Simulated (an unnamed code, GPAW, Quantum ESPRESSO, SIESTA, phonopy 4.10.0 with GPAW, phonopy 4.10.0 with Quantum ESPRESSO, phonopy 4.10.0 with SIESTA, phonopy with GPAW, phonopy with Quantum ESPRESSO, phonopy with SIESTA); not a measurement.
# LaBS3 (Pm-3m): modes at Γ in several programs

Wanted: relaxed cell and Γ modes of LaBS3 (Pm-3m), from more than one program.

Main program and level: Quantum ESPRESSO 7.5; DFT PBE, scalar-relativistic, plane waves, SSSP efficiency pseudopotentials (first level).

Report form: the programs' logs are mostly left out.

The structure was built from a prototype and need not be the compound's stable phase.

### Step 1. Starting point

Symmetry: Pm-3m, No. 221, cubic system. The conventional cell has a = 4.093 Å, b = 4.093 Å, c = 4.093 Å, α = 90.00°, β = 90.00°, γ = 90.00°. Nearest to La lie 12 S at 2.89 Å and 8 B at 3.54 Å. Nearest to B lie 6 S at 2.05 Å and 8 La at 3.54 Å. S has 2 B at 2.05 Å and 4 La at 2.89 Å nearest. Farther neighbours and most contacts between anions are not listed.

### Step 2. A probe with smearing

A cheap run with smearing and empty bands tells whether the crystal has a gap, which sets the smearing width and the k meshes later on.

This step: DFT PBE, scalar-relativistic, plane waves, PAW; PAW set soft_1 (unnamed code).

Input file input.yaml:

```yaml
crystal:
  lattice:
    - [4.0934, 0.0, 0.0]
    - [0.0, 4.0934, 0.0]
    - [0.0, 0.0, 4.0934]
  atoms:
    - { symbol: La, position: [0.0, 0.0, 0.0] }
    - { symbol: B, position: [0.5, 0.5, 0.5] }
    - { symbol: S, position: [0.5, 0.5, 0.0] }
    - { symbol: S, position: [0.5, 0.0, 0.5] }
    - { symbol: S, position: [0.0, 0.5, 0.5] }
kpoints:
  mp_grid: { grid: [4, 4, 4] }
hamiltonian:
  xc: pbe
  pseudopotentials: { kind: paw, paw: { folder: soft_1 } }
scf:
  occupations: { method: gaussian, width: 0.1 }
output:
  forces: true
  stress: true
  eigenvalues: true
```

Command:

```bash
$ dft run input.yaml --threads 4 --pin off --max-ram 9216MiB --backend cpu --events-out ev --progress --plain --runs-dir out
```

It took 0.51 s on 4 threads of Arm Neoverse V2, shared host; peak memory 0.33 GiB.

Worked out from the results:

```
pressure          : 34.72 GPa
volume per atom   : 13.72 Å³
gap on the k-mesh : 0 eV
```

No gap opens on this mesh, so smearing is kept; the start stands at 35 GPa.

### Step 3. Relaxing the cell, Quantum ESPRESSO PBE

A level has its own equilibrium cell, which is sought here; levels that aren't relaxed below take the first one's cell. Plane waves with SSSP efficiency potentials: the basis doesn't move with the atoms and converges with the cutoff.

This step: DFT PBE, scalar-relativistic, plane waves, SSSP efficiency pseudopotentials (Quantum ESPRESSO 7.5).

Input file relax.py:

```python
import os
import numpy as np
from ase.io import read, write
from ase.calculators.espresso import Espresso, EspressoProfile
from ase.constraints import FixSymmetry
from ase.optimize import BFGS
from ase.filters import FrechetCellFilter

def calculator(label):
    return Espresso(profile=EspressoProfile(command='mpirun -n 4 pw.x -nk 4', pseudo_dir=os.path.abspath('pseudo')), directory=label,
                    pseudopotentials={'La': 'La.upf', 'B': 'B.upf', 'S': 'S.upf'}, kpts=(10, 10, 10),
                    input_data=dict(ecutwfc=61.0, ecutrho=488.0, occupations='smearing', smearing='fd', degauss=0.00735, conv_thr=1e-10,
                                    mixing_beta=0.7, electron_maxstep=200, tprnfor=True, tstress=True, disk_io='none'))

atoms = read('POSCAR')
atoms.set_constraint(FixSymmetry(atoms, symprec=1e-3))
atoms.calc = calculator('relax')
opt = BFGS(FrechetCellFilter(atoms), trajectory='relax.traj')
if not opt.run(fmax=0.002, steps=80):
    raise RuntimeError('relaxation not converged')
print('cell', atoms.cell.cellpar().round(4), 'volume per atom', round(atoms.get_volume() / len(atoms), 4))
```

Input file POSCAR:

```
La B  S 
 1.0000000000000000
     4.0933999999999999    0.0000000000000000    0.0000000000000000
     0.0000000000000000    4.0933999999999999    0.0000000000000000
     0.0000000000000000    0.0000000000000000    4.0933999999999999
 La  B   S  
   1   1   3
Direct
  0.0000000000000000  0.0000000000000000  0.0000000000000000
  0.5000000000000000  0.5000000000000000  0.5000000000000000
  0.5000000000000000  0.5000000000000000  0.0000000000000000
  0.5000000000000000  0.0000000000000000  0.5000000000000000
  0.0000000000000000  0.5000000000000000  0.5000000000000000
```

Command:

```bash
$ python relax.py
```

Relaxation path:

| step | energy less that of the first step (eV) | volume (Å³) |
| --- | --- | --- |
| 1 | 0.0000 | 68.59 |
| 2 | -0.3815 | 70.43 |
| 3 | -1.4653 | 79.41 |
| 4 | -1.6726 | 85.33 |
| 5 | -1.6796 | 86.60 |
| 6 | -1.6796 | 86.73 |

| conventional cell, symmetrised | before | after | change |
| --- | --- | --- | --- |
| a (Å) | 4.093 | 4.426 | +8.1 % |
| b (Å) | 4.093 | 4.426 | +8.1 % |
| c (Å) | 4.093 | 4.426 | +8.1 % |
| volume (Å³/atom) | 13.72 | 17.35 | +26.4 % |

Final coordinates:

```
La B S
1.0
     4.42639    0.00000    0.00000
     0.00000    4.42639    0.00000
     0.00000    0.00000    4.42639
La B S
1 1 3
Direct
  0.00000 0.00000 0.00000
  0.50000 0.50000 0.50000
  0.50000 0.50000 0.00000
  0.50000 0.00000 0.50000
  0.00000 0.50000 0.50000
```

Numbers from this step:

- volume per atom: 17.35 Å³

The cutoff is raised for this step, since the stress converges more slowly than the forces and a low one would shrink the cell.

### Step 4. Forces on displaced atoms, Quantum ESPRESSO PBE (own cell)

At the zone centre all cells move alike, so single atoms of the unit cell are moved, by 0.02 Å along the few directions that symmetry leaves unlike.

Input file forces.py:

```python
import os
import numpy as np
from ase.io import read, write
from ase.calculators.espresso import Espresso, EspressoProfile
from glob import glob

def calculator(label):
    return Espresso(profile=EspressoProfile(command='mpirun -n 4 pw.x -nk 4', pseudo_dir=os.path.abspath('pseudo')), directory=label,
                    pseudopotentials={'La': 'La.upf', 'B': 'B.upf', 'S': 'S.upf'}, kpts=(10, 10, 10),
                    input_data=dict(ecutwfc=45.0, ecutrho=360.0, occupations='smearing', smearing='fd', degauss=0.00735, conv_thr=1e-10,
                                    mixing_beta=0.7, electron_maxstep=200, tprnfor=True, tstress=False, disk_io='none'))

forces = []
for name in sorted(glob('POSCAR-*')):
    atoms = read(name, format='vasp')
    atoms.calc = calculator(name.replace('POSCAR', 'disp'))
    forces.append(atoms.get_forces())
    print(name, 'energy', round(atoms.get_potential_energy(), 6), 'eV  largest force', round(float(abs(forces[-1]).max()), 5), 'eV/A', flush=True)
np.save('forces.npy', np.array(forces))
```

Input file POSCAR:

```
La B  S 
 1.0000000000000000
     4.4263910000000006    0.0000000000000000    0.0000000000000000
     0.0000000000000000    4.4263910000000006    0.0000000000000000
     0.0000000000000000    0.0000000000000000    4.4263910000000006
 La  B   S  
   1   1   3
Direct
  0.0000000000000000  0.0000000000000000  0.0000000000000000
  0.5000000000000000  0.5000000000000000  0.5000000000000000
  0.5000000000000000  0.5000000000000000  0.0000000000000000
  0.5000000000000000  0.0000000000000000  0.5000000000000000
  0.0000000000000000  0.5000000000000000  0.5000000000000000
```

Input file displace.py:

```python
import phonopy
from phonopy.interface.calculator import read_crystal_structure, write_supercells_with_displacements

cell, info = read_crystal_structure('POSCAR', interface_mode='vasp')
ph = phonopy.Phonopy(cell, supercell_matrix=[1, 1, 1], primitive_matrix='P')
ph.generate_displacements(distance=0.02)
write_supercells_with_displacements('vasp', ph.supercell, ph.supercells_with_displacements)
ph.save('phonopy_disp.yaml')
print(len(ph.supercells_with_displacements), 'displaced supercells of', len(ph.supercell), 'atoms')
```

Command:

```bash
$ python displace.py
$ python forces.py
```

The largest force components lie between 0.039 and 0.18 eV/Å. The forces are taken at 45 Ry, well under the cutoff of the relaxation, so they carry a larger basis error.

### Step 5. From forces to phonons, Quantum ESPRESSO PBE (own cell)

Forces over shifts give the constants, symmetry fills in the rest, and the drift of the forces is removed so that the acoustic modes vanish at Γ.

Input file phonons.py:

```python
import numpy as np
import phonopy

ph = phonopy.load('phonopy_disp.yaml', produce_fc=False, is_nac=False)
f = np.load('forces.npy')
ph.forces = f - f.mean(axis=1, keepdims=True)
ph.produce_force_constants()
ph.symmetrize_force_constants()
ph.run_qpoints([[0, 0, 0]])
print('THz', np.round(ph.qpoints.frequencies[0], 3))
ph.set_irreps([0, 0, 0], degeneracy_tolerance=0.05)
ph.show_irreps()
```

Command:

```bash
$ python phonons.py
```

Worked out from the results:

| Quantity | Value |
| --- | --- |
| highest optical zone-centre mode (no LO-TO term) | 211.0 cm⁻¹ |
| lowest optical zone-centre mode | -533.4 cm⁻¹ |

No LO-TO term; unit eigenvectors of the mass-weighted matrix. Modes at Γ, with each element's share of the kinetic energy (negative means imaginary):

| mode | frequency (cm⁻¹) | symmetry | La % | B % | S % |
| --- | --- | --- | --- | --- | --- |
| 1 | -533.4 | T1u | 0 | 81 | 19 |
| 2 | -533.4 | T1u | 0 | 81 | 19 |
| 3 | -533.4 | T1u | 0 | 81 | 19 |
| 4 | 0.0 | T1u | 56 | 4 | 39 |
| 5 | 0.0 | T1u | 56 | 4 | 39 |
| 6 | 0.0 | T1u | 56 | 4 | 39 |
| 7 | 91.5 | T1u | 43 | 8 | 49 |
| 8 | 91.5 | T1u | 43 | 8 | 49 |
| 9 | 91.5 | T1u | 43 | 8 | 49 |
| 10 | 117.8 | T2u | 0 | 0 | 100 |
| 11 | 117.8 | T2u | 0 | 0 | 100 |
| 12 | 117.8 | T2u | 0 | 0 | 100 |
| 13 | 211.0 | T1u | 1 | 6 | 93 |
| 14 | 211.0 | T1u | 1 | 6 | 93 |
| 15 | 211.0 | T1u | 1 | 6 | 93 |

Displacements in mode 3 (-533.4 cm⁻¹), the largest set to 1:
```
La1  0.00  0.00  0.00
B2   0.00 -0.37  1.00
S3   0.00  0.01 -0.27
S4   0.00  0.10 -0.04
S5   0.00  0.01 -0.04
```

Displacements in mode 14 (211.0 cm⁻¹), the largest set to 1:
```
La1  0.00  0.02  0.06
B2  -0.04  0.24  0.63
S3   0.04 -0.28  1.00
S4   0.04  0.39 -0.74
S5  -0.06 -0.28 -0.74
```

The lowest optical mode at Γ is imaginary, 533i cm⁻¹.

### Step 6. Forces on displaced atoms, SIESTA PBE SZP

Strictly confined atomic orbitals (SZP) keep the basis small; forces then carry an error of the basis and a ripple from the real-space grid.

This step: DFT PBE, numerical atomic orbitals (SZP), PseudoDojo norm-conserving pseudopotentials converted to PSML (SIESTA 5.4.2).

Input file forces.py:

```python
import os
import numpy as np
from ase.io import read, write
from ase.units import Rydberg
from ase.calculators.siesta import Siesta
from ase.calculators.siesta.parameters import Species
from glob import glob

def calculator(label):
    return Siesta(label='siesta', directory=label, command='mpirun -n 4 siesta < PREFIX.fdf > PREFIX.out', xc='PBE', basis_set='SZP',
                  energy_shift=0.005 * Rydberg, mesh_cutoff=800 * Rydberg, spin='non-polarized', pseudo_path=os.path.abspath('pseudo'), symlink_pseudos=True,
                  species=[Species(symbol=e, basis_set='SZP', pseudopotential=e + '.psml') for e in ['La', 'B', 'S']],
                  fdf_arguments={'kgrid.MonkhorstPack': ['8 0 0 0.0', '0 8 0 0.0', '0 0 8 0.0'], 'SCF.DM.Tolerance': 1e-6, 'MaxSCFIterations': 200, 'SCF.MustConverge': True,
                                 'ElectronicTemperature': '0.1 eV', 'SCF.Mixer.Weight': 0.2, 'SCF.Mixer.History': 8, 'Diag.ParallelOverK': True,
                                 'Grid.CellSampling': ['0.5 0.5 0.0', '0.5 0.0 0.5', '0.0 0.5 0.5']})

forces = []
for name in sorted(glob('POSCAR-*')):
    atoms = read(name, format='vasp')
    atoms.calc = calculator(name.replace('POSCAR', 'disp'))
    forces.append(atoms.get_forces())
    print(name, 'energy', round(atoms.get_potential_energy(), 6), 'eV  largest force', round(float(abs(forces[-1]).max()), 5), 'eV/A', flush=True)
np.save('forces.npy', np.array(forces))
```

POSCAR is that of step 4.

displace.py is that of step 4.

Command:

```bash
$ python displace.py
$ python forces.py
```

Worked out from the results:

| Quantity | Value |
| --- | --- |
| net force left over, by displaced cell | 1.30e-4, 2.00e-5, 2.00e-5 eV/Å |

The largest force components lie between 0.060 and 0.14 eV/Å.

### Step 7. Force constants by phonopy, SIESTA PBE SZP

phonons.py is that of step 5.

Command:

```bash
$ python phonons.py
```

Numbers from this step:

```
highest optical zone-centre mode (no LO-TO term) : 251.4 cm⁻¹
lowest optical zone-centre mode                  : -454.2 cm⁻¹
```

No LO-TO term; unit eigenvectors of the mass-weighted matrix. Modes at Γ, with each element's share of the kinetic energy (negative means imaginary):

| mode | frequency (cm⁻¹) | symmetry | La % | B % | S % |
| --- | --- | --- | --- | --- | --- |
| 1 | -454.2 | T1u | 0 | 84 | 16 |
| 2 | -454.2 | T1u | 0 | 84 | 16 |
| 3 | -454.2 | T1u | 0 | 84 | 16 |
| 4 | 0.0 | T1u | 56 | 4 | 39 |
| 5 | 0.0 | T1u | 56 | 4 | 39 |
| 6 | 0.0 | T1u | 56 | 4 | 39 |
| 7 | 115.5 | T1u | 43 | 8 | 49 |
| 8 | 115.5 | T1u | 43 | 8 | 49 |
| 9 | 115.5 | T1u | 43 | 8 | 49 |
| 10 | 136.8 | T2u | 0 | 0 | 100 |
| 11 | 136.8 | T2u | 0 | 0 | 100 |
| 12 | 136.8 | T2u | 0 | 0 | 100 |
| 13 | 251.4 | T1u | 0 | 3 | 96 |
| 14 | 251.4 | T1u | 0 | 3 | 96 |
| 15 | 251.4 | T1u | 0 | 3 | 96 |

Displacements in mode 2 (-454.2 cm⁻¹), the largest set to 1:
```
La1  0.00  0.00  0.01
B2   0.00  0.22  1.00
S3   0.00 -0.01 -0.23
S4   0.00 -0.05 -0.07
S5   0.00 -0.01 -0.07
```

Displacements in mode 7 (115.5 cm⁻¹), the largest set to 1:
```
La1 -0.32  0.06  0.65
B2   0.50 -0.09 -1.00
S3   0.38 -0.07 -0.96
S4   0.38 -0.08 -0.76
S5   0.48 -0.07 -0.76
```

The highest optical mode goes from 211 cm⁻¹ in the first level to 251 cm⁻¹ in the same cell.

### Step 8. Side by side: Quantum ESPRESSO PBE SSSP efficiency 45 (own cell) and SIESTA PBE SZP

Both runs label their modes, so like is set beside like.

Worked out from the results:

```yaml
root_mean_square_difference: 47.02 cm⁻¹
largest_difference: 79.17 cm⁻¹
```

Optical modes, paired by symmetry label. Frequencies side by side, by row:

| q (reciprocal lattice) | mode | Quantum ESPRESSO PBE SSSP efficiency 45 (own cell) (cm⁻¹) | SIESTA PBE SZP (cm⁻¹) |
| --- | --- | --- | --- |
| 0 0 0 | 1 | -533.4 | -454.2 |
| 0 0 0 | 2 | -533.4 | -454.2 |
| 0 0 0 | 3 | -533.4 | -454.2 |
| 0 0 0 | 7 | 91.49 | 115.5 |
| 0 0 0 | 8 | 91.49 | 115.5 |
| 0 0 0 | 9 | 91.49 | 115.5 |
| 0 0 0 | 10 | 117.8 | 136.8 |
| 0 0 0 | 11 | 117.8 | 136.8 |
| 0 0 0 | 12 | 117.8 | 136.8 |
| 0 0 0 | 13 | 211 | 251.4 |
| 0 0 0 | 14 | 211 | 251.4 |
| 0 0 0 | 15 | 211 | 251.4 |

The largest difference on the solved modes is 79.2 cm⁻¹, 15 % of the first level's largest frequency in size, on a mode that goes from 533i to 454i cm⁻¹.

### Step 9. Forces on displaced atoms, GPAW PBE dzp

Atomic orbitals (dzp) on a grid make a smaller and less complete basis than plane waves.

This step: DFT PBE, scalar-relativistic, numerical atomic orbitals (dzp), GPAW PAW setups (GPAW 26.7.0).

Input file forces.py:

```python
import os
import numpy as np
from ase.io import read, write
from gpaw import GPAW, FermiDirac
from glob import glob
from ase.parallel import parprint, world

def calculator(label):
    return GPAW(mode='lcao', basis='dzp', h=0.14, xc='PBE', kpts={'size': (8, 8, 8), 'gamma': True},
                occupations=FermiDirac(0.1), convergence={'density': 1e-7}, maxiter=200, txt=label + '.txt')

forces = []
for name in sorted(glob('POSCAR-*')):
    atoms = read(name, format='vasp')
    atoms.calc = calculator(name.replace('POSCAR', 'disp'))
    forces.append(atoms.get_forces())
    parprint(name, 'energy', round(atoms.get_potential_energy(), 6), 'eV  largest force', round(float(abs(forces[-1]).max()), 5), 'eV/A', flush=True)
if world.rank == 0:
    np.save('forces.npy', np.array(forces))
```

POSCAR is that of step 6.

displace.py is that of step 6.

Command:

```bash
$ python displace.py
$ mpirun -n 4 gpaw python forces.py
```

Worked out from the results:

| Property | Result |
| --- | --- |
| net force left over, by displaced cell | 0.02503, 0.01064, 0.01402 eV/Å |

The largest force components lie between 0.072 and 0.16 eV/Å. The forces don't sum to zero: up to 0.025 eV/Å is left over, a ripple of the grid that the frequencies inherit.

### Step 10. From forces to phonons, GPAW PBE dzp

phonons.py is that of step 7.

Command:

```bash
$ python phonons.py
```

Numbers from this step:

```
highest optical zone-centre mode (no LO-TO term) : 212 cm⁻¹
lowest optical zone-centre mode                  : -504.8 cm⁻¹
```

No LO-TO term; unit eigenvectors of the mass-weighted matrix. Modes at Γ, with each element's share of the kinetic energy (negative means imaginary):

| mode | frequency (cm⁻¹) | symmetry | La % | B % | S % |
| --- | --- | --- | --- | --- | --- |
| 1 | -504.8 | T1u | 0 | 81 | 19 |
| 2 | -504.8 | T1u | 0 | 81 | 19 |
| 3 | -504.8 | T1u | 0 | 81 | 19 |
| 4 | 0.0 | T1u | 56 | 4 | 39 |
| 5 | 0.0 | T1u | 56 | 4 | 39 |
| 6 | 0.0 | T1u | 56 | 4 | 39 |
| 7 | 93.9 | T2u | 0 | 0 | 100 |
| 8 | 93.9 | T2u | 0 | 0 | 100 |
| 9 | 93.9 | T2u | 0 | 0 | 100 |
| 10 | 115.7 | T1u | 43 | 9 | 48 |
| 11 | 115.7 | T1u | 43 | 9 | 48 |
| 12 | 115.7 | T1u | 43 | 9 | 48 |
| 13 | 212.0 | T1u | 1 | 5 | 94 |
| 14 | 212.0 | T1u | 1 | 5 | 94 |
| 15 | 212.0 | T1u | 1 | 5 | 94 |

The highest optical mode goes from 211.0 cm⁻¹ in the first level to 212.0 cm⁻¹ in the same cell.

### Step 11. The two compared: Quantum ESPRESSO PBE SSSP efficiency 45 (own cell) and GPAW PBE dzp

Numbers from this step:

```
root-mean-square difference : 22.23 cm⁻¹
largest difference          : 28.61 cm⁻¹
```

Optical modes, paired by symmetry label. Frequencies side by side, by row:

| q (reciprocal lattice) | mode | Quantum ESPRESSO PBE SSSP efficiency 45 (own cell) (cm⁻¹) | GPAW PBE dzp (cm⁻¹) |
| --- | --- | --- | --- |
| 0 0 0 | 1 | -533.4 | -504.8 |
| 0 0 0 | 2 | -533.4 | -504.8 |
| 0 0 0 | 3 | -533.4 | -504.8 |
| 0 0 0 | 7 | 91.49 | 115.7 |
| 0 0 0 | 8 | 91.49 | 115.7 |
| 0 0 0 | 9 | 91.49 | 115.7 |
| 0 0 0 | 10 | 117.8 | 93.87 |
| 0 0 0 | 11 | 117.8 | 93.87 |
| 0 0 0 | 12 | 117.8 | 93.87 |
| 0 0 0 | 13 | 211 | 212 |
| 0 0 0 | 14 | 211 | 212 |
| 0 0 0 | 15 | 211 | 212 |

The largest difference on the solved modes is 28.6 cm⁻¹, 5.4 % of the first level's largest frequency in size, on a mode that goes from 533i to 505i cm⁻¹.

### Step 12. The ladder

Results are set side by side.

Optical modes at the zone centre, no LO-TO term. Levels:

| level | volume (Å³/atom) | highest (cm⁻¹) | median (cm⁻¹) | lowest optical (cm⁻¹) | imaginary modes |
| --- | --- | --- | --- | --- | --- |
| Quantum ESPRESSO PBE SSSP efficiency 45 (own cell) | 17.34 | 211 | 104.6 | -533.4 | 3 |
| SIESTA PBE SZP | 17.34 | 251.4 | 126.1 | -454.2 | 3 |
| GPAW PBE dzp | 17.34 | 212 | 104.8 | -504.8 | 3 |

The highest mode spans 211.0 to 251.4 cm⁻¹ over the rows.

### Step 13. Results

* space group after relaxation: Pm-3m
* highest and lowest optical mode, Quantum ESPRESSO PBE SSSP efficiency 45 (own cell): 211 and -533 cm⁻¹
* highest and lowest optical mode, SIESTA PBE SZP: 251 and -454 cm⁻¹
* highest and lowest optical mode, GPAW PBE dzp: 212 and -505 cm⁻¹
* highest optical zone-centre mode (no LO-TO term) (first level): 211.0 cm⁻¹

What this shows: With Quantum ESPRESSO PBE the optical modes of LaBS3 at the zone centre run from 533i to 211 cm⁻¹, so the structure is a saddle point at this level. In the first level's cell, GPAW PBE dzp misses Quantum ESPRESSO PBE SSSP efficiency 45 by 4.2 %, and SIESTA PBE SZP, the farthest, misses it by 8.8 % of its largest frequency in size (root mean square). SIESTA PBE SZP and GPAW PBE dzp stand 7.2 % apart by the same measure. Imaginary modes count as negative numbers here; near zero a small change of the force constants moves a frequency far, so these shares overstate differences in soft modes and another measure could rank the levels otherwise. The levels ran on unlike k meshes (10×10×10 and 8×8×8), which enters the differences in a metal. The forces of GPAW PBE dzp don't sum to zero, a ripple of the grid, which takes part in the differences above. Every level has imaginary modes at the zone centre, so this structure is a saddle point. These are harmonic frequencies at zero temperature: anharmonic shifts and linewidths and thermal expansion are left out. Spin-orbit coupling is left out, which can matter for the heavy elements here. In a metal the frequencies hang on the k mesh and the smearing, most of all near Kohn anomalies. The structure is a hypothetical one, built on a prototype. The electrons are smeared by 0.1 eV in the forces, which acts like an electron temperature; in a metal or semimetal, modes can move by several per cent with it and with the k mesh.

[Host names and launcher messages were left out of these logs when they were recorded.]

[Logs are printed without paths, hosts, clocks, repeated set-up lines and the standing remarks that a program may print on its own settings, such as how far it seeks lower states.]

[Hosts, paths, dates, database ids (printed as entryN), source tags and the programs' standing remarks are cut or masked in the printed files.]
